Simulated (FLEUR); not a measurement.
**1 ML Mn on Pd(111), fcc site, 3 substrate layers: which magnetic order is lowest**

Aim: find out whether 1 ML Mn on Pd(111), fcc site, 3 substrate layers carries moments, and which collinear order costs least.

Method: PBE; all-electron FLAPW film, Dirac cores, scalar-relativistic bands, in FLEUR MaX-R8.1.

This is a report of a sequence of runs, with most program output left out.

## Step 1: Set-up

The cell holds 4 atoms: 3 Pd and 1 Mn. Cell: a = 2.753 Å, b = 2.753 Å, c = 20.611 Å, α = 90.0°, β = 90.0°, γ = 120.0°. Pseudomorphic film on a typed substrate lattice, hard-sphere layer spacings, unrelaxed. Vacuum lies along c.

## Step 2: Start 1: ferro +

The parallel start is the test of whether parallel moments hold.

inpgen writes inp.xml from crystal.txt; cutoffs, mixing, functional, smearing and local orbitals are then set in the file. The k list default-1 (kpts.xml, not shown) is a Γ-centred 12×12×1 mesh; where the ranks do not divide the number of points, some are split in two of half the weight.

Input file inp.xml:

```
<?xml version="1.0" encoding="UTF-8" standalone="no"?>
<fleurInput fleurInputVersion="0.39">
   <comment>
      MnPd3
   </comment>
   <calculationSetup>
      <cutoffs Kmax="3.6" Gmax="10.8" GmaxXC="10.8" numbands="0"/>
      <scfLoop itmax="120" minDistance="0.00002" maxIterBroyd="15" imix="Anderson" alpha="0.03" precondParam="0.0" spinf="2.0" sdNocoIR="T"/>
      <coreElectrons ctail="T" frcor="F" kcrel="0" coretail_lmax="0"/>
      <xcFunctional name="pbe" relativisticCorrections="F"/>
      <magnetism jspins="2"/>
      <soc l_soc="F" theta="0.0" phi="0.0" spav="F"/>
      <expertModes spex="0" secvar="F"/>
      <geometryOptimization l_f="F" forcealpha="1.0" forcemix="BFGS" epsdisp="0.00001" epsforce="0.00001"/>
      <ldaU l_linMix="F" mixParam="0.05" spinf="1.0"/>
   </calculationSetup>
   <cell>
      <bzIntegration valenceElectrons="63.0" mode="hist" fermiSmearingEnergy="0.00183747">
         <kPointListSelection listName="default-1"/>
         <xi:include xmlns:xi="http://www.w3.org/2001/XInclude" href="kpts.xml"> </xi:include>
      </bzIntegration>
      <xi:include xmlns:xi="http://www.w3.org/2001/XInclude" href="sym.xml"> </xi:include>
      <filmLattice scale="1.0" dVac="18.05" dTilda="20.55">
         <bravaisMatrixFilm>
            <row-1>    5.2019755482385133    -0.0000004337677346</row-1>
            <row-2>   -2.6009873984606005     4.5050431915226197</row-2>
         </bravaisMatrixFilm>
         <vacuumEnergyParameters vacuum="1" spinUp="-.25" spinDown="-.25"/>
         <vacuumEnergyParameters vacuum="2" spinUp="-.25" spinDown="-.25"/>
      </filmLattice>
   </cell>
   <atomSpecies>
      <species name="Palladium (Pd)" element="Pd" atomicNumber="46">
         <mtSphere radius="2.38" gridPoints="787" logIncrement="0.016"/>
         <atomicCutoffs lmax="8" lnonsphr="6"/>
         <electronConfig flipSpins="F">
            <coreConfig>(1s1/2) (2s1/2) (2p1/2) (2p3/2) (3s1/2) (3p1/2) (3p3/2) (4s1/2) (3d3/2) (3d5/2)</coreConfig>
            <valenceConfig>(4p1/2) (4p3/2) (5s1/2) (4d3/2) (4d5/2)</valenceConfig>
            <stateOccupation state="(5s1/2)" spinUp="0.500000" spinDown="0.500000"/>
            <stateOccupation state="(4d3/2)" spinUp="1.800000" spinDown="1.800000"/>
            <stateOccupation state="(4d5/2)" spinUp="2.700000" spinDown="2.700000"/>
         </electronConfig>
         <energyParameters s="5" p="5" d="4" f="4"/>
         <lo type="SCLO" l="1" n="4" eDeriv="0"/>
      </species>
      <species name="Manganese 3.500" element="Mn" atomicNumber="25">
         <mtSphere radius="2.38" gridPoints="787" logIncrement="0.015"/>
         <atomicCutoffs lmax="8" lnonsphr="6"/>
         <electronConfig flipSpins="F">
            <coreConfig>(1s1/2) (2s1/2) (2p1/2) (2p3/2)</coreConfig>
            <valenceConfig>(3s1/2) (3p1/2) (3p3/2) (4s1/2) (3d3/2) (3d5/2)</valenceConfig>
            <stateOccupation state="(3d3/2)" spinUp="1.25" spinDown="0.75"/>
            <stateOccupation state="(3d5/2)" spinUp="3.0" spinDown="0.0"/>
         </electronConfig>
         <energyParameters s="4" p="4" d="3" f="4"/>
         <lo type="SCLO" l="0" n="3" eDeriv="0"/>
         <lo type="SCLO" l="1" n="3" eDeriv="0"/>
      </species>
   </atomSpecies>
   <atomGroups>
      <atomGroup species="Palladium (Pd)">
         <filmPos label="                   1">.0000000000 .0000000000 -6.2467381531</filmPos>
         <force calculate="T" relaxXYZ="TTT"/>
      </atomGroup>
      <atomGroup species="Palladium (Pd)">
         <filmPos label="                   2">-1.000/3.000 1.000/3.000 -1.9993223353</filmPos>
         <force calculate="T" relaxXYZ="TTT"/>
      </atomGroup>
      <atomGroup species="Palladium (Pd)">
         <filmPos label="                   3">1.000/3.000 -1.000/3.000 2.2480545329</filmPos>
         <force calculate="T" relaxXYZ="TTT"/>
      </atomGroup>
      <atomGroup species="Manganese 3.500">
         <filmPos label="                   4">.0000000000 .0000000000 6.2467381531</filmPos>
         <force calculate="T" relaxXYZ="TTT"/>
      </atomGroup>
   </atomGroups>
   <output dos="F" band="F" slice="F">
      <bandDOS minEnergy="-.5*Htr" maxEnergy="0.5*Htr" sigma="0.015" storeEVData="T"/>
      <plotting iplot="0" polar="F">
         <plot TwoD="T" vec1="  1.0  0.0  0.0" vec2="  0.0  1.0  0.0" vec3="  0.0  0.0  1.0" zero="  0.0  0.0 -0.5" file="plot"/>
      </plotting>
      <moessbauerParams electricFieldGradient="F" isomerShift="F" coreHyperfine="F" valenceHyperfine="F"/>
   </output>
</fleurInput>
```

Input file crystal.txt:

```
MnPd3
&input film=T cartesian=F /
2.75276691184  -0.00000022954  0.00000000000
-1.37638325713  2.38396619112  0.00000000000
0.00000000000  0.00000000000  1.00000000000
1.8897261246
1.0 1.0 1.0

4
46 0.00000000000  0.00000000000  -6.24673815310
46 0.66666666667  0.33333333333  -1.99932233531
46 0.33333333333  0.66666666667  2.24805453288
25 0.00000000000  0.00000000000  6.24673815310 : 3.500

&kpt div1=12 div2=12 div3=1 gamma=T /
```

Started as:

```
OMP_NUM_THREADS=1 inpgen -f crystal.txt > inpgen.log  # inp.xml is then edited as shown
OMP_NUM_THREADS=1 mpirun -n 4 fleur_MPI > fleur.log
```

It took 2.4 min on 4 MPI ranks of Arm Neoverse V1, shared host; peak memory 0.37 GiB; 9.8 min of CPU time.

Spin moment in the muffin-tin sphere by atom:

```csv
atom,spin moment in the muffin-tin sphere (μB)
Pd1,-0.11
Pd2,-0.14
Pd3,0.19
Mn4,3.79
```

This step gave:

```
free energy                                                       : -443538.6378 eV
program's band gap on this mesh (in a metal only a level spacing) : 0.01444 eV
magnetization                                                     : 3.966 μB
final state                                                       : ferromagnetic, with opposed induced moments
```

After 63 cycles the largest moment stands at 3.79 μB.

## Step 3: Run 2 (antiferro q=(0,1/2,0) +-)

Another pattern of signs weighs the neighbour shells otherwise.

This order needs a doubled cell of 8 atoms. The mesh is halved along the doubled vector, so that both cells sample the same points. The k list default-1 (kpts.xml, not shown) is a Γ-centred 12×6×1 mesh.

Changes to inp.xml since step 2:

```diff
@@ -17,3 +17,3 @@
    <cell>
-      <bzIntegration valenceElectrons="63.0" mode="hist" fermiSmearingEnergy="0.00183747">
+      <bzIntegration valenceElectrons="126.0" mode="hist" fermiSmearingEnergy="0.00183747">
          <kPointListSelection listName="default-1"/>
@@ -24,4 +24,4 @@
          <bravaisMatrixFilm>
-            <row-1>    5.2019755482385133    -0.0000004337677346</row-1>
-            <row-2>   -2.6009873984606005     4.5050431915226197</row-2>
+            <row-1>    5.2019757148367676    -0.0000006099657985</row-1>
+            <row-2>   -5.2019746583475834     9.0100862706821250</row-2>
          </bravaisMatrixFilm>
@@ -58,2 +58,15 @@
       </species>
+      <species name="Manganese -3.500" element="Mn" atomicNumber="25">
+         <mtSphere radius="2.38" gridPoints="787" logIncrement="0.015"/>
+         <atomicCutoffs lmax="8" lnonsphr="6"/>
+         <electronConfig flipSpins="F">
+            <coreConfig>(1s1/2) (2s1/2) (2p1/2) (2p3/2)</coreConfig>
+            <valenceConfig>(3s1/2) (3p1/2) (3p3/2) (4s1/2) (3d3/2) (3d5/2)</valenceConfig>
+            <stateOccupation state="(3d3/2)" spinUp="0.75" spinDown="1.25"/>
+            <stateOccupation state="(3d5/2)" spinUp="0.0" spinDown="3.0"/>
+         </electronConfig>
+         <energyParameters s="4" p="4" d="3" f="4"/>
+         <lo type="SCLO" l="0" n="3" eDeriv="0"/>
+         <lo type="SCLO" l="1" n="3" eDeriv="0"/>
+      </species>
    </atomSpecies>
@@ -65,3 +78,3 @@
       <atomGroup species="Palladium (Pd)">
-         <filmPos label="                   2">-1.000/3.000 1.000/3.000 -1.9993223353</filmPos>
+         <filmPos label="                   2">.0000000000 1.000/2.000 -6.2467381531</filmPos>
          <force calculate="T" relaxXYZ="TTT"/>
@@ -69,3 +82,15 @@
       <atomGroup species="Palladium (Pd)">
-         <filmPos label="                   3">1.000/3.000 -1.000/3.000 2.2480545329</filmPos>
+         <filmPos label="                   3">-1.000/3.000 1.000/6.000 -1.9993223353</filmPos>
+         <force calculate="T" relaxXYZ="TTT"/>
+      </atomGroup>
+      <atomGroup species="Palladium (Pd)">
+         <filmPos label="                   4">-1.000/3.000 -1.000/3.000 -1.9993223353</filmPos>
+         <force calculate="T" relaxXYZ="TTT"/>
+      </atomGroup>
+      <atomGroup species="Palladium (Pd)">
+         <filmPos label="                   5">1.000/3.000 1.000/3.000 2.2480545329</filmPos>
+         <force calculate="T" relaxXYZ="TTT"/>
+      </atomGroup>
+      <atomGroup species="Palladium (Pd)">
+         <filmPos label="                   6">1.000/3.000 -1.000/6.000 2.2480545329</filmPos>
          <force calculate="T" relaxXYZ="TTT"/>
@@ -73,3 +98,7 @@
       <atomGroup species="Manganese 3.500">
-         <filmPos label="                   4">.0000000000 .0000000000 6.2467381531</filmPos>
+         <filmPos label="                   7">.0000000000 .0000000000 6.2467381531</filmPos>
+         <force calculate="T" relaxXYZ="TTT"/>
+      </atomGroup>
+      <atomGroup species="Manganese -3.500">
+         <filmPos label="                   8">.0000000000 1.000/2.000 6.2467381531</filmPos>
          <force calculate="T" relaxXYZ="TTT"/>
```

Input file crystal.txt:

```
MnPd3
&input film=T cartesian=F /
2.75276700000  -0.00000032278  0.00000000000
-2.75276644093  4.76793232278  0.00000000000
0.00000000000  0.00000000000  1.00000000000
1.8897261246
1.0 1.0 1.0

8
46 0.00000000000  0.00000000000  -6.24673815310
46 0.00000000000  0.50000000000  -6.24673815310
46 0.66666650000  0.16666650000  -1.99932233531
46 0.66666650000  0.66666650000  -1.99932233531
46 0.33333350000  0.33333350000  2.24805453288
46 0.33333350000  0.83333350000  2.24805453288
25 0.00000000000  0.00000000000  6.24673815310 : 3.500
25 0.00000000000  0.50000000000  6.24673815310 : -3.500

&kpt div1=12 div2=6 div3=1 gamma=T /
```

Wall time 22 min (4 MPI ranks); peak memory 1.8 GiB; 88 min of CPU time.

Spin moment in the muffin-tin sphere by atom:

```csv
atom,spin moment in the muffin-tin sphere (μB)
Pd1,0.01
Pd2,-0.01
Pd3,0.06
Pd4,-0.06
Pd5,-0.05
Pd6,0.05
Mn7,3.76
Mn8,-3.76
```

Read from the output:

| Quantity | Value |
| --- | --- |
| free energy | -887077.7845 eV |
| program's band gap on this mesh (in a metal only a level spacing) | 5.60e-7 eV |
| magnetization | 0 μB |
| final state | antiferromagnetic |

It lies 254 meV a seeded atom under the first start, and its largest moment is 3.76 μB against 3.79 μB.

## Step 4: Order 3, typed as no spin polarisation

Without spin polarisation no moment can form, so the difference from the other runs is what forming moments gains.

The k list default-1 (kpts.xml, not shown) is a Γ-centred 12×12×1 mesh.

Input file inp.xml:

```
<?xml version="1.0" encoding="UTF-8" standalone="no"?>
<fleurInput fleurInputVersion="0.39">
   <comment>
      MnPd3
   </comment>
   <calculationSetup>
      <cutoffs Kmax="3.6" Gmax="10.8" GmaxXC="10.8" numbands="0"/>
      <scfLoop itmax="120" minDistance="0.00002" maxIterBroyd="15" imix="Anderson" alpha="0.03" precondParam="0.0" spinf="2.0" sdNocoIR="T"/>
      <coreElectrons ctail="T" frcor="F" kcrel="0" coretail_lmax="0"/>
      <xcFunctional name="pbe" relativisticCorrections="F"/>
      <magnetism jspins="1"/>
      <soc l_soc="F" theta="0.0" phi="0.0" spav="F"/>
      <expertModes spex="0" secvar="F"/>
      <geometryOptimization l_f="F" forcealpha="1.0" forcemix="BFGS" epsdisp="0.00001" epsforce="0.00001"/>
      <ldaU l_linMix="F" mixParam="0.05" spinf="1.0"/>
   </calculationSetup>
   <cell>
      <bzIntegration valenceElectrons="63.0" mode="hist" fermiSmearingEnergy="0.00183747">
         <kPointListSelection listName="default-1"/>
         <xi:include xmlns:xi="http://www.w3.org/2001/XInclude" href="kpts.xml"> </xi:include>
      </bzIntegration>
      <xi:include xmlns:xi="http://www.w3.org/2001/XInclude" href="sym.xml"> </xi:include>
      <filmLattice scale="1.0" dVac="18.05" dTilda="20.55">
         <bravaisMatrixFilm>
            <row-1>    5.2019755482385133    -0.0000004337677346</row-1>
            <row-2>   -2.6009873984606005     4.5050431915226197</row-2>
         </bravaisMatrixFilm>
         <vacuumEnergyParameters vacuum="1" spinUp="-.25" spinDown="-.25"/>
         <vacuumEnergyParameters vacuum="2" spinUp="-.25" spinDown="-.25"/>
      </filmLattice>
   </cell>
   <atomSpecies>
      <species name="Palladium (Pd)" element="Pd" atomicNumber="46">
         <mtSphere radius="2.38" gridPoints="787" logIncrement="0.016"/>
         <atomicCutoffs lmax="8" lnonsphr="6"/>
         <electronConfig flipSpins="F">
            <coreConfig>(1s1/2) (2s1/2) (2p1/2) (2p3/2) (3s1/2) (3p1/2) (3p3/2) (4s1/2) (3d3/2) (3d5/2)</coreConfig>
            <valenceConfig>(4p1/2) (4p3/2) (5s1/2) (4d3/2) (4d5/2)</valenceConfig>
            <stateOccupation state="(5s1/2)" spinUp="0.500000" spinDown="0.500000"/>
            <stateOccupation state="(4d3/2)" spinUp="1.800000" spinDown="1.800000"/>
            <stateOccupation state="(4d5/2)" spinUp="2.700000" spinDown="2.700000"/>
         </electronConfig>
         <energyParameters s="5" p="5" d="4" f="4"/>
         <lo type="SCLO" l="1" n="4" eDeriv="0"/>
      </species>
      <species name="Manganese (Mn)" element="Mn" atomicNumber="25">
         <mtSphere radius="2.38" gridPoints="787" logIncrement="0.015"/>
         <atomicCutoffs lmax="8" lnonsphr="6"/>
         <electronConfig flipSpins="F">
            <coreConfig>(1s1/2) (2s1/2) (2p1/2) (2p3/2)</coreConfig>
            <valenceConfig>(3s1/2) (3p1/2) (3p3/2) (4s1/2) (3d3/2) (3d5/2)</valenceConfig>
            <stateOccupation state="(3d3/2)" spinUp="1.000000" spinDown="1.000000"/>
            <stateOccupation state="(3d5/2)" spinUp="1.500000" spinDown="1.500000"/>
         </electronConfig>
         <energyParameters s="4" p="4" d="3" f="4"/>
         <lo type="SCLO" l="0" n="3" eDeriv="0"/>
         <lo type="SCLO" l="1" n="3" eDeriv="0"/>
      </species>
   </atomSpecies>
   <atomGroups>
      <atomGroup species="Palladium (Pd)">
         <filmPos label="                   1">.0000000000 .0000000000 -6.2467381531</filmPos>
         <force calculate="T" relaxXYZ="TTT"/>
      </atomGroup>
      <atomGroup species="Palladium (Pd)">
         <filmPos label="                   2">-1.000/3.000 1.000/3.000 -1.9993223353</filmPos>
         <force calculate="T" relaxXYZ="TTT"/>
      </atomGroup>
      <atomGroup species="Palladium (Pd)">
         <filmPos label="                   3">1.000/3.000 -1.000/3.000 2.2480545329</filmPos>
         <force calculate="T" relaxXYZ="TTT"/>
      </atomGroup>
      <atomGroup species="Manganese (Mn)">
         <filmPos label="                   4">.0000000000 .0000000000 6.2467381531</filmPos>
         <force calculate="T" relaxXYZ="TTT"/>
      </atomGroup>
   </atomGroups>
   <output dos="F" band="F" slice="F">
      <bandDOS minEnergy="-.5*Htr" maxEnergy="0.5*Htr" sigma="0.015" storeEVData="T"/>
      <plotting iplot="0" polar="F">
         <plot TwoD="T" vec1="  1.0  0.0  0.0" vec2="  0.0  1.0  0.0" vec3="  0.0  0.0  1.0" zero="  0.0  0.0 -0.5" file="plot"/>
      </plotting>
      <moessbauerParams electricFieldGradient="F" isomerShift="F" coreHyperfine="F" valenceHyperfine="F"/>
   </output>
</fleurInput>
```

Input file crystal.txt:

```
MnPd3
&input film=T cartesian=F /
2.75276691184  -0.00000022954  0.00000000000
-1.37638325713  2.38396619112  0.00000000000
0.00000000000  0.00000000000  1.00000000000
1.8897261246
1.0 1.0 1.0

4
46 0.00000000000  0.00000000000  -6.24673815310
46 0.66666666667  0.33333333333  -1.99932233531
46 0.33333333333  0.66666666667  2.24805453288
25 0.00000000000  0.00000000000  6.24673815310

&kpt div1=12 div2=12 div3=1 gamma=T /
```

Wall time 60 s (4 MPI ranks); peak memory 0.29 GiB; 4 min of CPU time.

Numbers from this step:

```yaml
free_energy: -443537.7180 eV
program_s_band_gap_on_this_mesh_in_a_metal_only_a_level_spacing: 0.01758 eV
final_state: non-magnetic (no spin polarisation)
```

It lies 920 meV a seeded atom over the first start.

## Step 5: An attempt with other settings

An input with a fault is tried, to see how the program answers.

Changes to inp.xml since step 2:

```diff
@@ -7,3 +7,3 @@
       <cutoffs Kmax="3.6" Gmax="10.8" GmaxXC="10.8" numbands="0"/>
-      <scfLoop itmax="120" minDistance="0.00002" maxIterBroyd="15" imix="Anderson" alpha="0.03" precondParam="0.0" spinf="2.0" sdNocoIR="T"/>
+      <scfLoop itmax="75" minDistance="0.00002" maxIterBroyd="15" imix="Anderson" alpha="0.03" precondParam="0.0" spinf="2.0" sdNocoIR="T"/>
       <coreElectrons ctail="T" frcor="F" kcrel="0" coretail_lmax="0"/>
@@ -43,3 +43,2 @@
          <energyParameters s="5" p="5" d="4" f="4"/>
-         <lo type="SCLO" l="1" n="4" eDeriv="0"/>
       </species>
@@ -55,4 +54,2 @@
          <energyParameters s="4" p="4" d="3" f="4"/>
-         <lo type="SCLO" l="0" n="3" eDeriv="0"/>
-         <lo type="SCLO" l="1" n="3" eDeriv="0"/>
       </species>
```

crystal.txt is that of step 2.

Run time: 91 s. Hardware: 4 MPI ranks; peak memory 0.37 GiB; 6 min of CPU time.

Convergence was reached, yet the input spoils the result.

The fault in the input: semicore states without local orbitals.

Side by side:

```csv
quantity,this run,first run,difference
largest moment (μB),0,3.7938,-3.79
magnetization (μB),0,3.9658,-3.97
free energy (eV),-441838.04,-443538.64,1701
```

One result that differs is the largest moment, 0 μB against 3.79 μB.

Semicore states counted as valence have no basis functions without local orbitals, so their electrons fill higher states.

## Step 6: Ranking

Free energies are divided by the number of seeded atoms, so that cells of unlike size compare. Wavevectors q in the names are fractions of the primitive cell's reciprocal vectors.

Orders:

```csv
start,final state,typed order kept,energy over the lowest (meV a seeded atom),largest sphere moment (μB),net moment (μB a primitive cell),mesh matched,CPU time (s)
ferro +,"ferromagnetic, with opposed induced moments",yes,254.4,3.794,3.966,yes,585.5
"antiferro q=(0,1/2,0) +-",antiferromagnetic,yes,0,3.756,0,yes,5270
no spin polarisation,non-magnetic,-,1174,0,0,yes,240.8
```

(Continued in part 2 of 2.)

[Logs and program files are shortened in this print: banners, set-up blocks, solver, clock and traceback lines can be left out without a mark of their own.]

[Logs are printed without paths, hosts, clocks, repeated set-up lines and the standing remarks that a program may print on its own settings, such as how far it seeks lower states.]

[Hosts, paths, dates, database ids (printed as entryN), source tags and the programs' standing remarks are cut or masked in the printed files.]

[Where a cell is said to come from a database of computed structures, the database is the Materials Project.]
